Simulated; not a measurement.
**BaCuAgS2 (built on the sites of a database entry of BaAg2S2): phonon inputs changed**

Which inputs matter for the phonons of BaCuAgS2 (built on the sites of a database entry of BaAg2S2), and which break the run?

Calculated with an electronic-structure code; DFT PBEsol, scalar-relativistic, plane waves, PAW.

The structure was built from a prototype and need not be the compound's stable phase.

**1. Set-up**

The structure is trigonal, space group P3m1 (No. 156). The conventional cell has a = 4.173 Å, b = 4.173 Å, c = 7.039 Å, α = 90.00°, β = 90.00°, γ = 120.00°. Nearest to Ba lie 6 S at 3.06 to 3.10 Å. Ag has 4 S at 2.51 to 2.52 Å nearest. Nearest to Cu lie 4 S at 2.45 to 2.53 Å. Nearest to S lie 1 Ag at 2.52 Å and 3 Cu at 2.53 Å and 3 Ba at 3.06 Å. S has 1 Cu at 2.45 Å and 3 Ag at 2.51 Å and 3 Ba at 3.10 Å nearest. Farther neighbours and most contacts between anions are not listed.

As a file:

```cif
data_structure
_symmetry_space_group_name_H-M 'P3m1'
_symmetry_Int_Tables_number 156
_cell_length_a 4.1733
_cell_length_b 4.1733
_cell_length_c 7.0395
_cell_angle_alpha 90.000
_cell_angle_beta 90.000
_cell_angle_gamma 120.000
_cell_volume 106.18
loop_
_atom_site_label
_atom_site_type_symbol
_atom_site_symmetry_multiplicity
_atom_site_Wyckoff_symbol
_atom_site_fract_x
_atom_site_fract_y
_atom_site_fract_z
_atom_site_occupancy
Ba1 Ba 1 a 0.00000 0.00000 0.00100 1
Ag1 Ag 1 b 0.33333 0.66667 0.62703 1
Cu1 Cu 1 c 0.66667 0.33333 0.37750 1
S1 S 1 b 0.33333 0.66667 0.26958 1
S2 S 1 c 0.66667 0.33333 0.72489 1
```

**2. Linear response at the zone centre**

The cell comes from relaxations at this level that are not shown. The zone centre comes first: it holds the modes that light can see, as far as symmetry allows. The response to a homogeneous field gives the Born charges and the dielectric tensor.

input.yaml reads:

```yaml
crystal:
  lattice:
    - [4.1732837982, 2.7775e-06, 0.0]
    - [-2.0866443044, 3.6141683977, 0.0]
    - [0.0, 0.0, 7.039473166]
  atoms:
    - { symbol: Ba, position: [0.0, 0.0, 0.0010025485] }
    - { symbol: Ag, position: [0.3333333333, 0.6666666667, 0.6270319619] }
    - { symbol: Cu, position: [0.6666666667, 0.3333333333, 0.3774962141] }
    - { symbol: S, position: [0.3333333333, 0.6666666667, 0.2695753171] }
    - { symbol: S, position: [0.6666666667, 0.3333333333, 0.7248939584] }
kpoints:
  mp_grid: { grid: [6, 6, 4] }
hamiltonian:
  xc: pbesol
scf:
  occupations: { method: fixed }
output:
  eigenvalues: true
phonons:
  method: dfpt
  dielectric: true
  rigid_motions: translations
```

Started as:

```bash
> dft run input.yaml --threads 8 --pin off --max-ram 14336MiB --backend cpu --events-out ev --progress --plain --runs-dir out
```

Numbers of over 12 decimals in the logs are rounded to 6 here.

The log of the run:

```text
Engine: dft, aarch64-unknown-linux-gnu
Pseudopotentials: kind: paw
Pseudopotential: Ba, paw, valence charge 10, recommended cutoff 420 eV (normal), Ba.paw
Pseudopotential: Ag, paw, valence charge 19, recommended cutoff 420 eV (normal), Ag.paw
Pseudopotential: Cu, paw, valence charge 19, recommended cutoff 420 eV (normal), Cu.paw
Pseudopotential: S, paw, valence charge 6, recommended cutoff 420 eV (normal), S.paw
Functional definition: PBEsol
  exchange = pbesol_x
  correlation = pbesol_c
Crystal: 5 atoms, lattice volume = 106.176 Å³
Basis set: ecut = 420 eV, 2045 PW (Γ), exchange–correlation on 60×60×96 points (8 copies of the dense FFT grid, shifted against one another)
Bands: 36, of which v1, the nominal top of the filled ones, is band 30 counted from 1 (29 counted from 0)
Symmetry: 6 space group operations
k-points: 47 of 144 (irreducible under 2 space group operations, time reversal used)
Non-local potential: Ba, projectors of the file, l = 0: 3, l = 1: 2, l = 2: 2, l = 3: 2
Non-local potential: Ag, projectors of the file, l = 0: 3, l = 1: 2, l = 2: 2, l = 3: 1
Non-local potential: Cu, projectors of the file, l = 0: 3, l = 1: 2, l = 2: 3, l = 3: 1
Non-local potential: S, projectors of the file, l = 0: 2, l = 1: 2, l = 2: 2
PAW form: soft (Blöchl's): semilocal exchange-correlation on the pseudo side does not see the compensation charge
PAW frozen core: Ba, regenerated for the run's functional, and the local potential with it (the file was generated under x = pbe(κ = 0.804, μ = 0.219515), c = pbe(β = 0.066725))
PAW frozen core: Ag, regenerated for the run's functional, and the local potential with it (the file was generated under x = pbe(κ = 0.804, μ = 0.219515), c = pbe(β = 0.066725))
PAW frozen core: Cu, regenerated for the run's functional, and the local potential with it (the file was generated under x = pbe(κ = 0.804, μ = 0.219515), c = pbe(β = 0.066725))
PAW frozen core: S, regenerated for the run's functional, and the local potential with it (the file was generated under x = pbe(κ = 0.804, μ = 0.219515), c = pbe(β = 0.066725))
PAW one-centre angular grid: Ba, 194 points (default); XC on 64 Gauss nodes
PAW one-centre angular grid: Ag, 590 points (default); XC on 64 Gauss nodes
PAW one-centre angular grid: Cu, 590 points (default); XC on 64 Gauss nodes
PAW one-centre angular grid: S, 110 points (default); XC on 64 Gauss nodes
Initial density: superposition of atomic densities (neutral atoms: chi_scale 0, normalization atom), corrected by the library's trained network
Initial wavefunctions: pseudopotential atomic-orbital guess
Functional: x = pbesol(κ = 0.804, μ = 0.123457), c = pbesol(β = 0.046)
SCF iter   1: F=—  HF=-21747.782064 eV  |F-HF|=—  |Δ(HF+E_count)|=         —  Δρ=8.86e-3  dr2=8.38e-2  ethr=1.77e-3  ⟨swp⟩=4.3  Hψ=6616  notcnv=0  defer=144
preconditioner: auto → Resta (q_TF=auto, 2.481 Å⁻¹)  ε∞=7.9  [insulator: Δε(μ)=0.695 eV  Ē_g=8.919 eV  n_scr=22 (ndim 8)  ℏωp=23.4 eV  f_vac=0.023  ε∞_Penn≈7.9]
SCF iter   2: F=—  HF=-21747.767797 eV  |F-HF|=—  |Δ(HF+E_count)|=   1.43e-2  Δρ=5.93e-3  dr2=3.13e-2  ethr=1.40e-4  ⟨swp⟩=2.4  Hψ=3378  notcnv=0  defer=188
SCF iter   3: F=—  HF=-21747.762238 eV  |F-HF|=—  |Δ(HF+E_count)|=   5.56e-3  Δρ=3.78e-3  dr2=1.20e-2  ethr=5.22e-5  ⟨swp⟩=2.0  Hψ=3132  notcnv=0  defer=188
SCF iter   4: F=—  HF=-21747.760227 eV  |F-HF|=—  |Δ(HF+E_count)|=   2.01e-3  Δρ=1.50e-3  dr2=2.49e-3  ethr=2.00e-5  ⟨swp⟩=2.0  Hψ=2961  notcnv=0  defer=188
SCF iter   5: F=—  HF=-21747.759794 eV  |F-HF|=—  |Δ(HF+E_count)|=   4.33e-4  Δρ=4.27e-4  dr2=2.52e-4  ethr=4.14e-6  ⟨swp⟩=2.0  Hψ=2525  notcnv=0  defer=186
SCF iter   6: F=—  HF=-21747.759795 eV  |F-HF|=—  |Δ(HF+E_count)|=   1.11e-6  Δρ=9.15e-5  dr2=1.33e-5  ethr=4.20e-7  ⟨swp⟩=2.1  Hψ=2853  notcnv=0  defer=79
SCF iter   7: F=—  HF=-21747.759790 eV  |F-HF|=—  |Δ(HF+E_count)|=   4.65e-6  Δρ=4.73e-5  dr2=2.19e-6  ethr=2.21e-8  ⟨swp⟩=2.0  Hψ=2637  notcnv=0  defer=64
SCF iter   8: F=—  HF=-21747.759793 eV  |F-HF|=—  |Δ(HF+E_count)|=   2.29e-6  Δρ=7.97e-6  dr2=1.13e-7  ethr=3.64e-9  ⟨swp⟩=2.0  Hψ=2702  notcnv=0  defer=64
SCF iter   9: F=—  HF=-21747.759793 eV  |F-HF|=—  |Δ(HF+E_count)|=   7.93e-8  Δρ=5.11e-6  dr2=2.83e-8  ethr=1.89e-10  ⟨swp⟩=2.0  Hψ=2811  notcnv=0  defer=64
SCF iter  10: F=—  HF=-21747.759793 eV  |F-HF|=—  |Δ(HF+E_count)|=   4.49e-9  Δρ=3.16e-6  dr2=7.18e-9  ethr=4.72e-11  ⟨swp⟩=2.5  Hψ=2781  notcnv=0  defer=64
SCF iter  11: F=—  HF=-21747.759793 eV  |F-HF|=—  |Δ(HF+E_count)|=   1.18e-9  Δρ=1.54e-6  dr2=1.77e-9  ethr=1.20e-11  ⟨swp⟩=2.0  Hψ=3038  notcnv=0  defer=64
SCF iter  12: F=—  HF=-21747.759793 eV  |F-HF|=—  |Δ(HF+E_count)|=  9.46e-11  Δρ=4.85e-7  dr2=1.93e-10  ethr=2.95e-12  ⟨swp⟩=2.0  Hψ=3038  notcnv=0  defer=64
SCF iter  13: F=-21747.759793 eV  HF=-21747.759793 eV  |F-HF|=1.46e-11  |Δ(HF+E_count)|=    0.00e0  Δρ=1.23e-7  dr2=1.40e-11  ethr=1.00e-12  ⟨swp⟩=13.9  Hψ=12439  notcnv=0
SCF 1 converged in 13 iterations: F = -21747.759793 eV  dr2 = 1.40e-11
  greatest PAW one-centre occupation: 1.001 electrons in one spin orbital (limit 2), on the Ag atom at site 1 (counted from 0), in its partial waves of l = 0
DFPT response loops at Γ: preconditioner auto → Resta (q_TF=auto, 2.481 Å⁻¹)  ε∞=8.6 (no band partly filled); β = 1.00, the filter's whole step (`scf.mixing.beta` (0.50) is not read by the response loops at its default; to damp them type it under 1.00, their step now; it binds the ground state too); Broyden in place of MSR1
── the response to a field inside a basis, on 14×14×8 k-points: an SCF that follows is theirs, and a resumed run solves both again ──
Bands: 31, of which v1, the nominal top of the filled ones, is band 30 counted from 1 (29 counted from 0)
k-points: 420 of 1568 (irreducible under 2 space group operations, time reversal used)
Initial density: handed on by an earlier stage of this run
Initial wavefunctions: pseudopotential atomic-orbital guess (no wavefunctions were taken with the density)
Eigensolver: Dense (420 Hₖ)
SCF iter   1: F=—  HF=-21747.739161 eV  |F-HF|=—  |Δ(HF+E_count)|=         —  Δρ=2.18e-4  dr2=2.03e-5  ethr=1.00e-1
preconditioner: auto → Resta (q_TF=auto, 2.481 Å⁻¹)  ε∞=11.3  [insulator: Δε(μ)=0.955 eV  Ē_g=7.274 eV  n_scr=22 (ndim 8)  ℏωp=23.4 eV  f_vac=0.021  ε∞_Penn≈11.3]
SCF iter   2: F=—  HF=-21747.739165 eV  |F-HF|=—  |Δ(HF+E_count)|=   3.97e-6  Δρ=1.89e-4  dr2=2.17e-5  ethr=3.38e-8
SCF iter   3: F=—  HF=-21747.739167 eV  |F-HF|=—  |Δ(HF+E_count)|=   2.55e-6  Δρ=1.44e-4  dr2=1.24e-5  ethr=3.38e-8
SCF iter   4: F=—  HF=-21747.739164 eV  |F-HF|=—  |Δ(HF+E_count)|=   2.98e-6  Δρ=1.60e-5  dr2=2.63e-7  ethr=2.07e-8
SCF iter   5: F=—  HF=-21747.739164 eV  |F-HF|=—  |Δ(HF+E_count)|=   6.20e-8  Δρ=1.29e-5  dr2=1.72e-7  ethr=4.38e-10
SCF iter   6: F=-21747.739164 eV  HF=-21747.739164 eV  |F-HF|=2.61e-9  |Δ(HF+E_count)|=   1.77e-8  Δρ=2.46e-6  dr2=9.28e-9  ethr=2.86e-10
SCF 1 converged in 6 iterations: F = -21747.739164 eV  dr2 = 9.28e-9
DFPT response loops at Γ: preconditioner auto → Resta (q_TF=auto, 2.481 Å⁻¹)  ε∞=7.9 (no band partly filled); β = 1.00, the filter's whole step (`scf.mixing.beta` (0.50) is not read by the response loops at its default; to damp them type it under 1.00, their step now; it binds the ground state too); Broyden in place of MSR1
WARN: field response: inside a basis, on 14×14×8 points, no mesh in reach settles it: take ε∞, Z* and everything formed from them with what they may err, as stated (eps_inf_uncertainty, zstar_uncertainty_e), and compare with field_mesh: kpoints on a denser kpoints.mp_grid
WARN: field response: ε∞ stands inside a basis, on 14×14×8 points; the force constants stand on the 6×6×4 k-mesh, whose period is 10.31 times the interband length at k = (0.0000, 0.0000, 0.0000), direct gap 0.804 eV, under 14: take them and everything formed from them as unconverged, and compare with a denser kpoints.mp_grid
SCF converged after 13 iterations
Free energy (F): -21747.759793 eV
Harris-Foulkes:  -21747.759793 eV  (|F-HF|=1.46e-11)
Internal energy: -21747.759793 eV  (E = F + TS)
E sigma→0 (E₀):  -21747.759793 eV
Fermi energy:    10.214384 eV
--- Per-component energies (eV) ---
  E_band       = -804.861941
  E_kinetic    = 1213.745007
  E_local      = -10122.307671  (includes V_loc(G=0)·N_el)
  E_nonlocal   = 602.683781
  E_hartree    = 4544.764499
  E_xc         = -631.832756
  E_vxc        = -660.228257  (∫ρ·V_xc dr)
  E_paw        = -11781.269117  (= ΣΔE_a)
  E_vpaw       = -928.284763  (= ΣTr[D̂ρ^β])
  E_aug_tail   = 0.000557  (compensation charges beyond the density's cutoff)
  E_ewald      = -5574.348365
  E_core_change = 0.804273  (= ΣΔE_core)
  E_smearing   = -0.000000  (= −TS)
  E_closure    = -0.000000  (closes the sum)
  Σ components = -21747.759793   (vs F -21747.759793, Δ=0.00e0)
--- Band table (eV; the first three rows and the last of 47) ---
  k-point 0: bands = [... 26 lower, 9.5368, 10.0529, 10.2144, 10.2144, 11.0181, 12.4045, 12.6674, 13.7018, ... 2 higher]
  k-point 1: bands = [... 26 lower, 9.5860, 9.7875, 10.0626, 10.0626, 11.6449, 12.1859, 12.9415, 13.7046, ... 2 higher]
  k-point 2: bands = [... 26 lower, 9.6922, 9.6922, 9.8616, 9.8616, 11.8227, 12.5248, 13.2141, 13.6542, ... 2 higher]
  k-point 46: bands = [... 26 lower, 8.7281, 8.8721, 9.1433, 9.5927, 12.4480, 13.4673, 14.2949, 14.9510, ... 2 higher]
--- Phonons (Γ-DFPT): 10 representative perturbations + reference, on 47 of 144 k-points (Σ response iterations 37) ---
  k mesh reduced under 2 symmetry operations, with k and −k counted as one. Each operation leaves every solved perturbation unchanged. A smaller set is not considered because the run solves the response to a homogeneous field
  ASR residual: 1.009e-4 → 0.000e0 eV/Å²; symmetrization residual: 2.507e-4 eV/Å²
  ASR residual per site (eV/Å²): 1.64e-5 1.01e-4 8.33e-5 1.78e-5 6.41e-5
  Γ frequencies (cm⁻¹): -22.09 -22.09 0.00 0.00 0.00 58.53 58.53 80.40 123.03 139.47 139.47 176.53 232.17 232.17 288.07
  ε∞ (high-frequency dielectric tensor):
        8.717649     0.000000     0.000000
        0.000000     8.717649    -0.000000
        0.000000    -0.000000     8.809111
  softest optical mode at Γ: -22.09 cm⁻¹; the repairs (sum rule, projections) moved no ω² at Γ by more than (5.70 cm⁻¹)²
  Born effective charges Z* (e; rows j = field, columns β = displacement):
    site 0:
         2.52073    0.00000    0.00000
         0.00000    2.52073   -0.00000
         0.00000   -0.00000    3.65444
    site 1:
         1.06295   -0.00000    0.00000
         0.00000    1.06295   -0.00000
         0.00000   -0.00000    0.53431
    site 2:
         1.17773    0.00000    0.00000
         0.00000    1.17773   -0.00000
         0.00000   -0.00000    0.70222
    site 3:
        -2.48001   -0.00000   -0.00000
        -0.00000   -2.48001    0.00000
        -0.00000    0.00000   -2.42423
    site 4:
        -2.28140   -0.00000   -0.00000
        -0.00000   -2.28140    0.00000
        -0.00000    0.00000   -2.46674
  Z* charge neutrality: 3.119e-3 e pre-enforcement
  solved inside a basis spanned on kpoints, on 14×14×8 k-points, which do not settle them: ε∞ is read to err by 6.8e-2, Z* by 3.3e-2 e (field_mesh: kpoints solves on kpoints); Z* is corrected for what the basis lacks
  optical modes at Γ without the LO–TO term, one row a degenerate level:
      ω (cm⁻¹)  modes    IR ((D/Å)²/amu)
        -22.09      2             2.3712
         58.53      2             0.0697
         80.40      1             0.1754
        123.03      1             0.0164
        139.47      2            11.8639
        176.53      1            10.1880
        232.17      2             5.6634
        288.07      1             0.7116
  optical modes at Γ + LO–TO along q̂ = [1.0000, 0.0000, 0.0000]:
      ω (cm⁻¹)  modes    IR ((D/Å)²/amu)
        -22.09      1             1.1856
         30.89      1             0.3169
         58.53      1             0.0348
         59.06      1             0.0204
         80.40      1             0.1754
        123.03      1             0.0164
        139.47      1             5.9319
        175.79      1             3.6328
        176.53      1            10.1880
        232.17      1             2.8317
        252.89      1             6.0140
        288.07      1             0.7116
  optical modes at Γ + LO–TO along q̂ = [0.0000, 1.0000, 0.0000]:
      ω (cm⁻¹)  modes    IR ((D/Å)²/amu)
        -22.09      1             1.1856
         30.89      1             0.3169
[...]
176.53      1            10.1880
        232.17      1             2.8317
        252.89      1             6.0140
        288.07      1             0.7116
  optical modes at Γ + LO–TO along q̂ = [0.0000, 0.0000, 1.0000]:
      ω (cm⁻¹)  modes    IR ((D/Å)²/amu)
        -22.09      2             2.3712
         58.53      2             0.0697
         81.65      1             0.0448
        123.10      1             0.0028
        139.47      2            11.8639
        231.05      1             8.9325
        232.17      2             5.6634
        292.97      1             2.1113
```

It took 1.9 min on 8 threads of Arm Neoverse V2, shared host; peak memory 3.9 GiB; 14 min of CPU time.

Numbers from this step:

- gap on the k-mesh: 0.8037 eV
- volume per atom: 21.24 Å³
- sum-rule residual before enforcement: 1.01e-4 eV/Å²
- miss of the charge sum rule: 0.003119 e
- estimated error of the dielectric tensor: 0.06790
- estimated error of the Born charges: 0.03254 e
- point group: 3m
- highest optical mode at the zone centre (no LO-TO term): 288.1 cm⁻¹
- lowest optical zone-centre mode: -22.09 cm⁻¹
- mean high-frequency dielectric constant: 8.748
- largest Born charge (third of the trace): 2.899 e
- top of the zone-centre spectrum with the field: 293.0 cm⁻¹

Without the LO-TO term. Patterns of degenerate modes are one choice out of their space. Modes at Γ, with each element's share of the kinetic energy (negative means imaginary):

| mode | frequency (cm⁻¹) | symmetry | Ba % | Ag % | Cu % | S % |
| --- | --- | --- | --- | --- | --- | --- |
| 1 | -22.1 | E | 16 | 0 | 73 | 11 |
| 2 | -22.1 | E | 16 | 0 | 73 | 11 |
| 3 | 0.0 | acoustic | 37 | 29 | 17 | 17 |
| 4 | 0.0 | acoustic | 37 | 29 | 17 | 17 |
| 5 | 0.0 | acoustic | 37 | 29 | 17 | 17 |
| 6 | 58.5 | E | 14 | 58 | 9 | 18 |
| 7 | 58.5 | E | 14 | 58 | 9 | 18 |
| 8 | 80.4 | A1 | 0 | 37 | 61 | 2 |
| 9 | 123.0 | A1 | 45 | 29 | 22 | 5 |
| 10 | 139.5 | E | 32 | 1 | 0 | 67 |
| 11 | 139.5 | E | 32 | 1 | 0 | 67 |
| 12 | 176.5 | A1 | 18 | 2 | 0 | 80 |
| 13 | 232.2 | E | 1 | 12 | 0 | 87 |
| 14 | 232.2 | E | 1 | 12 | 0 | 87 |
| 15 | 288.1 | A1 | 0 | 4 | 0 | 96 |

Displacements in mode 2 (-22.1 cm⁻¹), the largest set to 1:
```
Ba1 -0.04 -0.32  0.00
Ag2  0.00  0.02  0.00
Cu3  0.11  1.00  0.00
S4  -0.06 -0.50  0.00
S5  -0.02 -0.20  0.00
```

Displacements in mode 8 (80.4 cm⁻¹), the largest set to 1:
```
Ba1  0.00  0.00  0.04
Ag2  0.00  0.00 -0.60
Cu3  0.00  0.00  1.00
S4   0.00  0.00 -0.24
S5   0.00  0.00  0.10
```

Before it was imposed, the acoustic sum rule was missed by 1.0e-4 eV/Å² and the charge sum rule by 0.0031 e. Small misses are needed for a sound result but don't prove that mesh and cutoff are converged. The lowest optical mode is imaginary, 22.1i cm⁻¹, so the energy falls along it.

The log warns of the k mesh: “the force constants stand on the 6×6×4 k-mesh, whose period is 10.31 times the interband length at k = (0.0000, 0.0000, 0.0000), direct gap 0.804 eV, under 14: take them and everything formed from them as unconverged”.

(Continued in part 2 of 2.)

[Logs are printed without paths, hosts, clocks, repeated set-up lines and the standing remarks that a program may print on its own settings, such as how far it seeks lower states.]

[Hosts, paths, dates, database ids (printed as entryN), source tags and the programs' standing remarks are cut or masked in the printed files.]
